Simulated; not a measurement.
An input for the program (SiS2 (1T monolayer)):

```yaml
crystal:
  lattice:
    - [3.3007335423, 0.0, 0.0]
    - [-1.6503667711, 2.8585190987, 0.0]
    - [0.0, 0.0, 28.5]
  atoms:
    - { symbol: Si, position: [0.0, 0.0, 0.5] }
    - { symbol: S, position: [0.3333333333, 0.6666666667, 0.5464422457] }
    - { symbol: S, position: [0.6666666667, 0.3333333333, 0.4535577543] }
  periodic: [true, true, false]
kpoints:
  mp_grid: { grid: [6, 6, 1] }
hamiltonian:
  xc: pbe
  pseudopotentials: { kind: paw, paw: { folder: soft_1 } }
scf:
  occupations: { method: fixed }
gw:
  n_empty_bands: 242
  ecut_chi: 54.0
  qp_bands: [v2, c2]
  qp_kpoints: band_edges
  screening: { model: contour_deformation }
```

```sh
dft run input.yaml --threads 4 --pin off --max-ram 17510MiB --backend cpu --events-out ev --progress --plain --runs-dir out
```

**Question.** How long will it take on 4 threads of Arm Neoverse V1, shared host, and how much memory?

It took 34 s; on shared hardware allow 17 s to 67 s. Peak host memory was 1.2 GiB. The sizes that set the cost: 5363 plane waves a state, 7 irreducible k points, 250 bands summed, 197 plane waves in the screening and 8 SCF cycles.

The screening grows as filled bands × empty bands × pairs of k points, times the square of the screening basis for the matrix.

[Paths, hosts, dates, memory and timing lines, banners, echoed tables and standing remarks are left out of the program output.]

[Logs are printed without paths, hosts, clocks, repeated set-up lines and the standing remarks that a program may print on its own settings, such as how far it seeks lower states.]

[Runs of the session that timed out or met a known fault of the program may be left out.]

[Cells called generated may have been cut or substituted from an entry of the Crystallography Open Database or the Materials Project.]

[Hosts, paths, dates, database ids (printed as entryN), source tags and the programs' standing remarks are cut or masked in the printed files.]
